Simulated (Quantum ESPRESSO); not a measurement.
# Al(100) under a row of overlayers, part 5 of 8

Wanted: work-function changes of Al(100) along a row of adsorbates.

Quantum ESPRESSO 7.5; plane-wave DFT, PBE, GBRV ultrasoft pseudopotentials.

So far. Step 6 (Ground state, H overlayer): Inside the slab this potential holds the local part of the pseudopotentials, which can be repulsive at the nuclei; only its value in the vacuum has a meaning of its own. Step 7 (Projected density of states, H overlayer): The atomic orbitals miss 1.5 % of the occupied states; for empty states the projections can miss much more.

## (8) Relaxation with pw.x, O overlayer

System of this step: Al(100), 5 layers, one monolayer of O on hollow sites. The cell holds 6 atoms: 5 Al and 1 O. Cell: a = 2.864 Å, b = 2.864 Å, c = 27.100 Å, α = 90.0°, β = 90.0°, γ = 90.0°. It derives from Al. Vacuum lies along c.

Contents of O.relax.in:

```
&control
  prefix = 'O.relax'
  outdir = './out'
  pseudo_dir = './pseudo'
  nstep = 40
  forc_conv_thr = 0.001
  calculation = 'relax'
/
&system
  ibrav = 0
  nat = 6
  ntyp = 2
  ecutwfc = 40
  ecutrho = 200
  occupations = 'smearing'
  smearing = 'mv'
  degauss = 0.02
/
&electrons
  conv_thr = 1e-07
  mixing_beta = 0.4
  electron_maxstep = 120
  mixing_mode = 'local-TF'
/
&ions
/
ATOMIC_SPECIES
  Al  26.9815  al_pbe_v1.uspp.F.UPF
  O   15.9990  o_pbe_v1.2.uspp.F.UPF
CELL_PARAMETERS angstrom
  2.86378246380552 0.00000000000000 0.00000000000000
  0.00000000000000 2.86378246380552 0.00000000000000
  0.00000000000000 0.00000000000000 27.10000000000000
ATOMIC_POSITIONS crystal
  Al  0.000000000000 0.000000000000 0.306273062731 0 0 0
  Al  0.500000000000 0.500000000000 0.380996309963 0 0 0
  Al  0.000000000000 0.000000000000 0.455719557196 0 0 0
  Al  0.500000000000 0.500000000000 0.530442804428
  Al  0.000000000000 0.000000000000 0.605166051661
  O   0.500000000000 0.500000000000 0.631258552811
K_POINTS automatic
  8 8 1 0 0 0
```

On the command line:

```
> OMP_NUM_THREADS=1 mpirun -n 2 pw.x -nk 2 -in O.relax.in > O.relax.out
```

The log of the run:

```text
[banner, memory and clock lines left out]
Program PWSCF v.7.5 starts
[...]
Message from routine setup:
[...]
number of electrons       =        21.00
     number of Kohn-Sham states=           15
     kinetic-energy cutoff     =      40.0000  Ry
     charge density cutoff     =     200.0000  Ry
[...]
number of k points=    15  Marzari-Vanderbilt smearing, width (Ry)=  0.0200
[...]
Dense  grid:    71623 G-vectors     FFT dimensions: (  25,  25, 240)
[...]
negative rho (up, down):  2.390E-04 0.000E+00
     Starting wfcs are   24 randomized atomic wfcs
[...]
negative rho (up, down):  1.024E-06 0.000E+00
[...]
estimated scf accuracy    <       0.76056919 Ry
[...]
negative rho (up, down):  5.284E-08 0.000E+00
[...]
estimated scf accuracy    <       0.22530221 Ry
[...]
estimated scf accuracy    <       0.05938586 Ry
[...]
negative rho (up, down):  5.086E-05 0.000E+00
[...]
estimated scf accuracy    <       0.01929228 Ry
[...]
negative rho (up, down):  3.747E-05 0.000E+00
[...]
estimated scf accuracy    <       0.00867106 Ry
[...]
negative rho (up, down):  1.486E-05 0.000E+00
[...]
estimated scf accuracy    <       0.00780130 Ry
[...]
negative rho (up, down):  1.826E-05 0.000E+00
[...]
estimated scf accuracy    <       0.00236902 Ry
[...]
negative rho (up, down):  1.456E-03 0.000E+00
[...]
estimated scf accuracy    <       0.00197541 Ry
[...]
negative rho (up, down):  4.821E-03 0.000E+00
[...]
estimated scf accuracy    <       0.00093051 Ry
[...]
negative rho (up, down):  2.553E-03 0.000E+00
[...]
estimated scf accuracy    <       0.00097304 Ry
[...]
negative rho (up, down):  4.446E-03 0.000E+00
[...]
estimated scf accuracy    <       0.00047359 Ry
[...]
negative rho (up, down):  3.382E-03 0.000E+00
[...]
estimated scf accuracy    <       0.00020761 Ry
[...]
negative rho (up, down):  1.933E-03 0.000E+00
[...]
estimated scf accuracy    <       0.00005300 Ry
[...]
negative rho (up, down):  2.889E-04 0.000E+00
[...]
estimated scf accuracy    <       0.00003307 Ry
[...]
negative rho (up, down):  3.302E-04 0.000E+00
[...]
estimated scf accuracy    <       0.00000171 Ry
[...]
negative rho (up, down):  3.498E-04 0.000E+00
[...]
estimated scf accuracy    <       0.00000167 Ry
[...]
negative rho (up, down):  3.582E-04 0.000E+00
[...]
estimated scf accuracy    <       0.00000050 Ry
[...]
negative rho (up, down):  3.416E-04 0.000E+00
[...]
estimated scf accuracy    <       0.00000011 Ry
[...]
negative rho (up, down):  3.228E-04 0.000E+00
[...]
the Fermi energy is     0.5681 ev
!    total energy              =     -65.87084917 Ry
     estimated scf accuracy    <       0.00000003 Ry
     smearing contrib. (-TS)   =      -0.00079113 Ry
     internal energy E=F+TS    =     -65.87005804 Ry
[...]
one-electron contribution =    -567.69100305 Ry
     hartree contribution      =     289.78602118 Ry
     xc contribution           =     -28.59727779 Ry
     ewald contribution        =     240.63220162 Ry
     convergence has been achieved in  19 iterations
     negative rho (up, down):  3.228E-04 0.000E+00
[...]
Total force =     0.065133     Total SCF correction =     0.000122
[...]
negative rho (up, down):  3.070E-04 0.000E+00
[...]
negative rho (up, down):  2.630E-04 0.000E+00
[...]
estimated scf accuracy    <       0.00405377 Ry
[...]
negative rho (up, down):  2.157E-04 0.000E+00
[...]
estimated scf accuracy    <       0.00254580 Ry
[...]
negative rho (up, down):  1.568E-04 0.000E+00
[...]
estimated scf accuracy    <       0.00030062 Ry
[...]
negative rho (up, down):  1.340E-04 0.000E+00
[...]
estimated scf accuracy    <       0.00003547 Ry
[...]
negative rho (up, down):  1.125E-04 0.000E+00
[...]
estimated scf accuracy    <       0.00001243 Ry
[...]
negative rho (up, down):  1.140E-04 0.000E+00
[...]
estimated scf accuracy    <       0.00000463 Ry
[...]
negative rho (up, down):  1.566E-04 0.000E+00
[...]
estimated scf accuracy    <       0.00000235 Ry
[...]
negative rho (up, down):  2.300E-04 0.000E+00
[...]
estimated scf accuracy    <       0.00000158 Ry
[...]
negative rho (up, down):  2.739E-04 0.000E+00
[...]
estimated scf accuracy    <       0.00000032 Ry
[...]
negative rho (up, down):  3.254E-04 0.000E+00
[...]
estimated scf accuracy    <       0.00000014 Ry
[...]
negative rho (up, down):  3.223E-04 0.000E+00
[...]
the Fermi energy is     0.6930 ev
!    total energy              =     -65.87433224 Ry
     estimated scf accuracy    <       0.00000003 Ry
     smearing contrib. (-TS)   =      -0.00081844 Ry
     internal energy E=F+TS    =     -65.87351380 Ry
[...]
one-electron contribution =    -568.50504826 Ry
     hartree contribution      =     290.21636632 Ry
     xc contribution           =     -28.60556769 Ry
     ewald contribution        =     241.02073583 Ry
     convergence has been achieved in  11 iterations
     negative rho (up, down):  3.223E-04 0.000E+00
[...]
Total force =     0.042273     Total SCF correction =     0.000071
[...]
negative rho (up, down):  3.136E-04 0.000E+00
[...]
negative rho (up, down):  2.626E-04 0.000E+00
[...]
estimated scf accuracy    <       0.00367804 Ry
[...]
negative rho (up, down):  2.099E-04 0.000E+00
[...]
estimated scf accuracy    <       0.00228235 Ry
[...]
negative rho (up, down):  1.556E-04 0.000E+00
[...]
estimated scf accuracy    <       0.00024247 Ry
[...]
negative rho (up, down):  1.317E-04 0.000E+00
[...]
estimated scf accuracy    <       0.00003312 Ry
[...]
negative rho (up, down):  1.154E-04 0.000E+00
[...]
estimated scf accuracy    <       0.00001030 Ry
[...]
negative rho (up, down):  1.261E-04 0.000E+00
[...]
estimated scf accuracy    <       0.00000342 Ry
[...]
negative rho (up, down):  1.764E-04 0.000E+00
[...]
estimated scf accuracy    <       0.00000211 Ry
[...]
negative rho (up, down):  2.691E-04 0.000E+00
[...]
estimated scf accuracy    <       0.00000084 Ry
[...]
negative rho (up, down):  2.803E-04 0.000E+00
[...]
estimated scf accuracy    <       0.00000021 Ry
[...]
negative rho (up, down):  3.170E-04 0.000E+00
[...]
estimated scf accuracy    <       0.00000009 Ry
[...]
negative rho (up, down):  3.178E-04 0.000E+00
[...]
the Fermi energy is     0.8109 ev
[...]
estimated scf accuracy    <          2.7E-09 Ry
[...]
negative rho (up, down):  3.012E-04 0.000E+00
[...]
the Fermi energy is     0.9065 ev
!    total energy              =     -65.87819102 Ry
     estimated scf accuracy    <          2.7E-10 Ry
     smearing contrib. (-TS)   =      -0.00061528 Ry
     internal energy E=F+TS    =     -65.87757573 Ry
[...]
one-electron contribution =    -564.14160269 Ry
     hartree contribution      =     288.07328087 Ry
     xc contribution           =     -28.60370622 Ry
     ewald contribution        =     238.79445231 Ry
     convergence has been achieved in  12 iterations
     negative rho (up, down):  3.012E-04 0.000E+00
[...]
Total force =     0.008141     Total SCF correction =     0.000037
[...]
negative rho (up, down):  2.867E-04 0.000E+00
[...]
negative rho (up, down):  2.933E-04 0.000E+00
[...]
estimated scf accuracy    <       0.00035534 Ry
[...]
negative rho (up, down):  4.155E-04 0.000E+00
[...]
estimated scf accuracy    <       0.00022987 Ry
[...]
negative rho (up, down):  3.780E-04 0.000E+00
[...]
estimated scf accuracy    <       0.00005680 Ry
[...]
negative rho (up, down):  4.129E-04 0.000E+00
[...]
estimated scf accuracy    <       0.00002140 Ry
[...]
negative rho (up, down):  4.065E-04 0.000E+00
[...]
estimated scf accuracy    <       0.00000343 Ry
[...]
negative rho (up, down):  3.856E-04 0.000E+00
[...]
estimated scf accuracy    <       0.00000063 Ry
[...]
negative rho (up, down):  3.551E-04 0.000E+00
[...]
estimated scf accuracy    <       0.00000019 Ry
[...]
negative rho (up, down):  3.231E-04 0.000E+00
[...]
estimated scf accuracy    <       0.00000006 Ry
[...]
negative rho (up, down):  3.111E-04 0.000E+00
[...]
estimated scf accuracy    <       0.00000004 Ry
[...]
negative rho (up, down):  2.998E-04 0.000E+00
[...]
estimated scf accuracy    <       0.00000002 Ry
[...]
negative rho (up, down):  2.990E-04 0.000E+00
[...]
estimated scf accuracy    <          9.7E-09 Ry
[...]
negative rho (up, down):  2.977E-04 0.000E+00
[...]
the Fermi energy is     0.8810 ev
!    total energy              =     -65.87842014 Ry
     estimated scf accuracy    <          2.5E-09 Ry
     smearing contrib. (-TS)   =      -0.00050313 Ry
     internal energy E=F+TS    =     -65.87791701 Ry
[...]
one-electron contribution =    -561.10029036 Ry
     hartree contribution      =     286.54874115 Ry
     xc contribution           =     -28.59529700 Ry
     ewald contribution        =     237.26892919 Ry
     convergence has been achieved in  12 iterations
     negative rho (up, down):  2.977E-04 0.000E+00
[...]
Total force =     0.008949     Total SCF correction =     0.000115
[...]
negative rho (up, down):  2.899E-04 0.000E+00
[...]
negative rho (up, down):  2.921E-04 0.000E+00
[...]
estimated scf accuracy    <       0.00011936 Ry
[...]
negative rho (up, down):  3.169E-04 0.000E+00
[...]
estimated scf accuracy    <       0.00008032 Ry
[...]
negative rho (up, down):  3.229E-04 0.000E+00
[...]
estimated scf accuracy    <       0.00002729 Ry
[...]
negative rho (up, down):  3.433E-04 0.000E+00
[...]
estimated scf accuracy    <       0.00001053 Ry
[...]
negative rho (up, down):  3.484E-04 0.000E+00
[...]
estimated scf accuracy    <       0.00000144 Ry
[...]
negative rho (up, down):  3.417E-04 0.000E+00
[...]
estimated scf accuracy    <       0.00000013 Ry
[...]
negative rho (up, down):  3.249E-04 0.000E+00
[...]
estimated scf accuracy    <       0.00000006 Ry
[...]
negative rho (up, down):  3.136E-04 0.000E+00
[...]
estimated scf accuracy    <       0.00000002 Ry
[...]
negative rho (up, down):  3.017E-04 0.000E+00
[...]
estimated scf accuracy    <       0.00000002 Ry
[...]
negative rho (up, down):  2.997E-04 0.000E+00
[...]
estimated scf accuracy    <          5.7E-09 Ry
[...]
negative rho (up, down):  2.969E-04 0.000E+00
[...]
the Fermi energy is     0.8660 ev
!    total energy              =     -65.87854615 Ry
     estimated scf accuracy    <          7.9E-10 Ry
     smearing contrib. (-TS)   =      -0.00041775 Ry
     internal energy E=F+TS    =     -65.87812840 Ry
[...]
one-electron contribution =    -559.21310356 Ry
     hartree contribution      =     285.60335710 Ry
     xc contribution           =     -28.58991631 Ry
     ewald contribution        =     236.32153437 Ry
     convergence has been achieved in  11 iterations
     negative rho (up, down):  2.969E-04 0.000E+00
[...]
Total force =     0.009852     Total SCF correction =     0.000049
[...]
negative rho (up, down):  2.891E-04 0.000E+00
[...]
negative rho (up, down):  2.886E-04 0.000E+00
[...]
estimated scf accuracy    <       0.00016112 Ry
[...]
negative rho (up, down):  3.050E-04 0.000E+00
[...]
estimated scf accuracy    <       0.00009116 Ry
[...]
negative rho (up, down):  3.140E-04 0.000E+00
[...]
estimated scf accuracy    <       0.00002982 Ry
[...]
negative rho (up, down):  3.282E-04 0.000E+00
[...]
estimated scf accuracy    <       0.00000929 Ry
[...]
negative rho (up, down):  3.420E-04 0.000E+00
[...]
estimated scf accuracy    <       0.00000198 Ry
[...]
negative rho (up, down):  3.338E-04 0.000E+00
[...]
estimated scf accuracy    <       0.00000021 Ry
[...]
negative rho (up, down):  3.216E-04 0.000E+00
[...]
estimated scf accuracy    <       0.00000007 Ry
[...]
negative rho (up, down):  3.143E-04 0.000E+00
[...]
estimated scf accuracy    <       0.00000002 Ry
[...]
negative rho (up, down):  3.019E-04 0.000E+00
[...]
estimated scf accuracy    <       0.00000001 Ry
[...]
negative rho (up, down):  2.984E-04 0.000E+00
[...]
estimated scf accuracy    <          5.5E-09 Ry
[...]
negative rho (up, down):  2.962E-04 0.000E+00
[...]
the Fermi energy is     0.8529 ev
!    total energy              =     -65.87872258 Ry
     estimated scf accuracy    <          7.2E-10 Ry
     smearing contrib. (-TS)   =      -0.00030775 Ry
     internal energy E=F+TS    =     -65.87841482 Ry
[...]
one-electron contribution =    -557.13907360 Ry
     hartree contribution      =     284.56543866 Ry
     xc contribution           =     -28.58395405 Ry
     ewald contribution        =     235.27917417 Ry
     convergence has been achieved in  11 iterations
     negative rho (up, down):  2.962E-04 0.000E+00
[...]
Total force =     0.010337     Total SCF correction =     0.000051
[...]
negative rho (up, down):  2.874E-04 0.000E+00
[...]
negative rho (up, down):  2.831E-04 0.000E+00
[...]
estimated scf accuracy    <       0.00050076 Ry
[...]
negative rho (up, down):  3.048E-04 0.000E+00
[...]
estimated scf accuracy    <       0.00020831 Ry
[...]
negative rho (up, down):  3.129E-04 0.000E+00
[...]
estimated scf accuracy    <       0.00004581 Ry
[...]
negative rho (up, down):  3.123E-04 0.000E+00
[...]
estimated scf accuracy    <       0.00000625 Ry
[...]
negative rho (up, down):  3.231E-04 0.000E+00
[...]
estimated scf accuracy    <       0.00000349 Ry
[...]
negative rho (up, down):  3.261E-04 0.000E+00
[...]
estimated scf accuracy    <       0.00000079 Ry
[...]
negative rho (up, down):  3.215E-04 0.000E+00
[...]
estimated scf accuracy    <       0.00000024 Ry
[...]
negative rho (up, down):  3.175E-04 0.000E+00
[...]
estimated scf accuracy    <       0.00000003 Ry
[...]
negative rho (up, down):  3.097E-04 0.000E+00
[...]
estimated scf accuracy    <       0.00000002 Ry
[...]
negative rho (up, down):  3.002E-04 0.000E+00
[...]
estimated scf accuracy    <          4.3E-09 Ry
[...]
negative rho (up, down):  2.969E-04 0.000E+00
[...]
estimated scf accuracy    <          3.3E-09 Ry
[...]
negative rho (up, down):  2.954E-04 0.000E+00
[...]
```

The job ended after 4 min (2 MPI ranks of Intel Xeon Platinum 8375C at 2.90GHz (Ice Lake), shared host; peak memory 0.37 GiB).

Relaxation path:

```csv
step,energy less that of the first step (eV),largest force (eV/Å)
1,0.0000,1.3979
2,-0.0474,0.9434
3,-0.0768,0.5056
4,-0.0881,0.2414
5,-0.0901,0.2672
6,-0.0927,0.2632
7,-0.0962,0.2285
8,-0.0999,0.1609
9,-0.1030,0.2198
10,-0.1047,0.2448
11,-0.1071,0.2449
12,-0.1111,0.2110
13,-0.1160,0.1304
14,-0.1175,0.0783
15,-0.1179,0.0157
```

The atoms that moved most (Å):

```csv
atom,dx,dy,dz,length
Al5,0.000,0.000,0.281,0.281
O6,0.000,0.000,0.156,0.156
Al4,0.000,0.000,0.034,0.034
```

The relaxation lowers the energy by 20 meV an atom. On the free atoms the largest force ends at 0.016 eV/Å.

Numbers from this step:

```
free energy  : -896.3365 eV
Fermi energy : 0.8672 eV
```

(Part 5 of 8 ends here.)

[Logs are printed without paths, hosts, clocks, repeated set-up lines and the standing remarks that a program may print on its own settings, such as how far it seeks lower states.]

[Hosts, paths, dates, database ids (printed as entryN), source tags and the programs' standing remarks are cut or masked in the printed files.]

[Maps of the electrostatic potential energy from the unnamed code leave out the sawtooth potential of an applied field or a dipole correction, so their vacuum need not be flat; planar profiles and work functions include it.]
